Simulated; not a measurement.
# Spin valve V(110) / 2 Fe(110) / 7 V(110) / 2 Fe(110) / V(110) and its spacer series, part 3 of 3

How do magnetoresistance and coupling change with the spacer in V(110) / 2 Fe(110) / 7 V(110) / 2 Fe(110) / V(110)?

unnamed code; plane-wave DFT, PBE, PAW files, collinear spin; ballistic transport by layer matching (Landauer), zero bias; PAW set soft_1.

So far, magnetoresistance (%): step 4 (magnetoresistance, 7-layer spacer) 90.8; step 8 (V(110) / 2 Fe(110) / 8 V(110) / 2 Fe(110) / V(110), spacer …) 79.8.

**10. Parallel, 9-layer spacer, spacer layers 9**

The spacer grows to 9 layers, parallel moments first.

e

This step: plane-wave DFT, PBE, PAW files, collinear spin; ballistic transport by layer matching (Landauer), zero bias; PAW set soft_1.

System of this step: V(110) / 2 Fe(110) / 9 V(110) / 2 Fe(110) / V(110). The cell holds 22 atoms: 18 V and 4 Fe. Cell: a = 2.621 Å, b = 2.621 Å, c = 45.790 Å, α = 90.0°, β = 90.0°, γ = 109.5°. It derives from V and Fe. Regions: lead, 9 atoms (9 V); films, 13 atoms (4 Fe and 9 V). The structure is stacked along c, and the current runs across the ab planes.

input.yaml

```yaml
crystal:
  lattice:
    - [1.513, -2.1397051199, 0.0]
    - [1.513, 2.1397051199, 0.0]
    - [0.0, 0.0, 45.790194493]
  atoms:
    - { symbol: V, position: [0.0, 0.0, 0.0233642283] }
    - { symbol: V, position: [0.5, 0.5, 0.070092685] }
    - { symbol: V, position: [0.0, 0.0, 0.1168211417] }
    - { symbol: V, position: [0.5, 0.5, 0.1635495984] }
    - { symbol: Fe, position: [0.0, 0.0, 0.2067747992], spin: 3.0 }
    - { symbol: Fe, position: [0.5, 0.5, 0.2464967441], spin: 3.0 }
    - { symbol: V, position: [0.0, 0.0, 0.2897219449] }
    - { symbol: V, position: [0.5, 0.5, 0.3364504016] }
    - { symbol: V, position: [0.0, 0.0, 0.3831788583] }
    - { symbol: V, position: [0.5, 0.5, 0.429907315] }
    - { symbol: V, position: [0.0, 0.0, 0.4766357717] }
    - { symbol: V, position: [0.5, 0.5, 0.5233642283] }
    - { symbol: V, position: [0.0, 0.0, 0.570092685] }
    - { symbol: V, position: [0.5, 0.5, 0.6168211417] }
    - { symbol: V, position: [0.0, 0.0, 0.6635495984] }
    - { symbol: Fe, position: [0.5, 0.5, 0.7067747992], spin: 3.0 }
    - { symbol: Fe, position: [0.0, 0.0, 0.7464967441], spin: 3.0 }
    - { symbol: V, position: [0.5, 0.5, 0.7897219449] }
    - { symbol: V, position: [0.0, 0.0, 0.8364504016] }
    - { symbol: V, position: [0.5, 0.5, 0.8831788583] }
    - { symbol: V, position: [0.0, 0.0, 0.929907315] }
    - { symbol: V, position: [0.5, 0.5, 0.9766357717] }
magnetization:
  spin_polarized: true
kpoints:
  mp_grid: { grid: [17, 17, 1] }
hamiltonian:
  xc: pbe
  pseudopotentials: { kind: paw, paw: { folder: soft_1 } }
scf:
  occupations: { method: fermi_dirac, width: 0.05 }
output:
  transmission:
    leads: [[0, 1]]
    kmesh: [20, 20]
    e_range: [-0.27, 0.27]
    de: 0.036
  write_potential: true
  write_density: true
  volumetric_format: npy
```

Run with:

```
$ dft run input.yaml --threads 8 --pin off --max-ram 15360MiB --backend cpu --events-out ev --progress --plain --runs-dir out
```

Numbers of over 12 decimals in the logs are rounded to 6 here.

What it wrote:

```text
[...]
Crystal: 22 atoms, lattice volume = 296.480 Å³
Basis set: ecut = 420 eV, 5779 PW (Γ)
Bands: 186, of which v1, the nominal top of the filled ones, is band 149 counted from 1 (148 counted from 0)
Symmetry: 16 space group operations
[...]
k-points: 81 of 289
[...]
Starting moments: Σ|m| = 12 μB on 4 of 22 sites
[...]
points     : 111, standing for a mesh of 20 x 20
[...]
filled         : 5.8 meV over the level at which it is neutral
    channels       : 1.617500e0 up, 1.627500e0 down
[...]
slowest decay  : 0.0162 /Å at (-0.2500, 0.1000)
  junction   : crystal 0 to crystal 0, -0.70 to 42.95 Å
    transmission   : 3.002118e-1 up, 6.295067e-1 down
[...]
resistance     : 1.1990e-3 Ω µm² beyond half of each lead's own
[key lines of the parts left out:]
SCF converged after 30 iterations
Magnetization: 5.9781 μB (151.9890 up, 146.0110 down)
Free energy (F): -70345.715682 eV
Fermi energy:    16.319536 eV
```

Elapsed: 8 min, on 8 threads of Intel Xeon at 2.70GHz, shared host; peak memory 6.9 GiB.

This step gave:

- free energy: -70345.7157 eV
- energy at zero smearing: -70345.5724 eV
- Fermi energy: 16.32 eV
- magnetization: 5.978 μB
- absolute magnetization: 10.71 μB
- step of the lead's potential: 5.7 meV
- ballistic conductance of the lead: 2.03e15 S/m²
- estimated errors of the lead's conductance: 0, 7.6, 0.8 % (band edges, k-mesh, distance from neutral)
- lead conductance per cell: 1.699 G₀
- conductance of the junction: 5.63e14 S/m²
- junction conductance per cell: 0.4705 G₀
- estimated errors of the junction's conductance: 0.7, 2.4, 10.6, 8.6, 0.5 % (energy step, band edges, k-mesh, leads' steps, distance from neutral)
- area resistance that the stack adds (contact term taken off, spin by spin): 1.199 fΩ m²

Per spin. The transmission, zone mean by energy, zero at the Fermi level:

| energy (eV) | T up | T down |
| --- | --- | --- |
| -0.270 | 0.204 | 0.714 |
| -0.234 | 0.243 | 0.754 |
| -0.198 | 0.257 | 0.748 |
| -0.162 | 0.295 | 0.697 |
| -0.126 | 0.275 | 0.708 |
| -0.090 | 0.300 | 0.697 |
| -0.054 | 0.287 | 0.694 |
| -0.018 | 0.311 | 0.652 |
| 0.018 | 0.300 | 0.630 |
| 0.054 | 0.323 | 0.605 |
| 0.090 | 0.352 | 0.567 |
| 0.126 | 0.332 | 0.539 |
| 0.162 | 0.300 | 0.535 |
| 0.198 | 0.304 | 0.547 |
| 0.234 | 0.272 | 0.477 |
| 0.270 | 0.264 | 0.474 |

The conductance of the junction is 5.6e14 S/m², 1.8 times the 3.2e14 S/m² of the last finished run.

**11. Antiparallel, 9-layer spacer, spacer layers 9, alignment antiparallel**

The second film's moments are reversed.

l

input.yaml: that of step 10 with these lines changed.

```diff
@@ -21,4 +21,4 @@
     - { symbol: V, position: [0.0, 0.0, 0.6635495984] }
-    - { symbol: Fe, position: [0.5, 0.5, 0.7067747992], spin: 3.0 }
-    - { symbol: Fe, position: [0.0, 0.0, 0.7464967441], spin: 3.0 }
+    - { symbol: Fe, position: [0.5, 0.5, 0.7067747992], spin: -3.0 }
+    - { symbol: Fe, position: [0.0, 0.0, 0.7464967441], spin: -3.0 }
     - { symbol: V, position: [0.5, 0.5, 0.7897219449] }
```

What it wrote:

```text
[...]
Crystal: 22 atoms, lattice volume = 296.480 Å³
Basis set: ecut = 420 eV, 5779 PW (Γ)
Bands: 186, of which v1, the nominal top of the filled ones, is band 149 counted from 1 (148 counted from 0)
Symmetry: 8 space group operations
[...]
k-points: 81 of 289
[...]
Starting moments: Σ|m| = 12 μB on 4 of 22 sites
[...]
points     : 111, standing for a mesh of 20 x 20
[...]
filled         : 6.2 meV over the level at which it is neutral
    channels       : 1.617500e0 up, 1.627500e0 down
[...]
slowest decay  : 0.0176 /Å at (-0.2500, 0.1000)
  junction   : crystal 0 to crystal 0, -0.70 to 42.95 Å
    transmission   : 2.484909e-1 up, 2.483353e-1 down
[...]
resistance     : 2.7645e-3 Ω µm² beyond half of each lead's own
[key lines of the parts left out:]
SCF converged after 25 iterations
Magnetization: 0.0000 μB (149.0000 up, 149.0000 down)
Free energy (F): -70345.715754 eV
Fermi energy:    16.320310 eV
```

It took 6.2 min on 8 threads; peak memory 6.4 GiB; 39 min of CPU time.

Numbers from this step:

```yaml
free_energy: -70345.7158 eV
energy_at_zero_smearing: -70345.5731 eV
absolute_magnetization: 10.73 μB
step_of_the_lead_s_potential: 6.7 meV
estimated_errors_of_the_lead_s_conductance: 0, 7.6, 0.9 % (band edges, k-mesh, distance from neutral)
lead_conductance_per_cell: 1.698 G₀
conductance_of_the_junction: 3.07e14 S/m²
junction_conductance_per_cell: 0.2566 G₀
estimated_errors_of_the_junction_s_conductance: 2, 5.3, 15.1, 1641, 0.1 % (energy step, band edges, k-mesh, leads' steps, distance from neutral)
area_resistance_that_the_stack_adds_contact_term_taken_off_spin_by_spin: 2.764 fΩ m²
```

Per spin. Transmission, zone mean against energy, zero at the Fermi level:

```csv
energy (eV),T up,T down
-0.270,0.180,0.175
-0.234,0.201,0.200
-0.198,0.230,0.229
-0.162,0.219,0.219
-0.126,0.248,0.248
-0.090,0.262,0.262
-0.054,0.267,0.267
-0.018,0.252,0.252
0.018,0.248,0.248
0.054,0.258,0.258
0.090,0.253,0.252
0.126,0.236,0.236
0.162,0.227,0.227
0.198,0.243,0.242
0.234,0.231,0.231
0.270,0.212,0.212
```

The conductance of the junction is 3.1e14 S/m², 45 % under the 5.6e14 S/m² of the last finished run. The estimate from the leads' steps, 1641 %, is larger still.

**12. Cost and result by level**

Times are for 8 threads of Intel Xeon at 2.70GHz, shared host. Results by setting:

```
no.  spacer layers     alignment  conductance of the junction (S/m²)  magnetization (μB)     time  memory (GiB)
  1              7      parallel                             5.65e14               5.919  6.2 min           5.8
  2              7  antiparallel                             2.96e14            -1.75e-6  8.6 min           6.0
  3              8      parallel                             5.71e14               5.927  6.7 min           5.8
  4              8  antiparallel                             3.18e14                   0  5.4 min           5.5
  5              9      parallel                             5.63e14               5.978    8 min           6.9
  6              9  antiparallel                             3.07e14                   0  6.2 min           6.4
```

**13. Magnetoresistance, 9-layer spacer**

This step: plane-wave DFT, PBE, PAW files, collinear spin; ballistic transport by layer matching (Landauer), zero bias; (parallel - antiparallel) / antiparallel conductance; PAW set soft_1.

Numbers from this step:

- parallel: 5.63e14
- antiparallel: 3.07e14
- magnetoresistance: 83.35 %

Parallel films pass 0.563 and antiparallel ones 0.307×10¹⁵ S/m², a magnetoresistance of 83 %: one spin passes both films easily only when they are parallel.

**14. Coupling energy, 9-layer spacer**

This step: plane-wave DFT, PBE, PAW files, collinear spin; ballistic transport by layer matching (Landauer), zero bias; (E parallel - E antiparallel) / 2A, printed in mJ/m^2; PAW set soft_1.

Numbers from this step:

- E parallel less E antiparallel: 6.36e-4 eV
- coupling of the two films: 0.7874 mJ/m²

The antiparallel state lies lower, by 0.64 meV per cell, too little to trust at these settings.

**15. Magnetoresistance against the spacer**

This step: plane-wave DFT, PBE, PAW files, collinear spin; ballistic transport by layer matching (Landauer), zero bias; against the spacer's thickness; PAW set soft_1.

The magnetoresistance by spacer:

| spacer (layers) | magnetoresistance (%) |
| --- | --- |
| 7.000 | 90.8 |
| 8.000 | 79.8 |
| 9.000 | 83.3 |

**16. Coupling against the spacer**

Coupling of the two films against spacer:

| spacer (layers) | coupling of the two films (mJ/m²) |
| --- | --- |
| 7.000 | 3.32 |
| 8.000 | -1.69 |
| 9.000 | 0.787 |

**17. Results**

```json
{"magnetoresistance, 7 spacer layers": "90.8 %", "magnetoresistance, 8 spacer layers": "79.8 %", "magnetoresistance, 9 spacer layers": "83.3 %", "E parallel less E antiparallel, 7 spacer layers": "2.69 meV", "E parallel less E antiparallel, 8 spacer layers": "-1.37 meV", "E parallel less E antiparallel, 9 spacer layers": "0.636 meV"}
```

**Reading.** The ballistic magnetoresistance lies between 80 and 91 % over these spacers. The energy difference changes sign 2 times along the series. Oscillations are known from such multilayers, but so few spacers, one k-point along the stack and the coupling across the lead don't show one. The cell repeats, so the films also couple across the lead, and with one k-point along the stack and this mesh differences under about 1 meV aren't converged. Interfaces are ideal and not relaxed. One magnetic start was tried for each arrangement, and the two spins conduct in parallel without mixing. The program's error estimates for the conductances, leads' steps apart, run from 11 to 18 %. The program's estimate of the error from the leads' steps alone runs to 1641 %, although the steps are small; only longer leads would test it. Fe(110) is stretched by 5.6 % in plane to fit V(110), at its own atomic volume.

[Logs are printed without paths, hosts, clocks, repeated set-up lines and the standing remarks that a program may print on its own settings, such as how far it seeks lower states.]

[Hosts, paths, dates, database ids (printed as entryN), source tags and the programs' standing remarks are cut or masked in the printed files.]
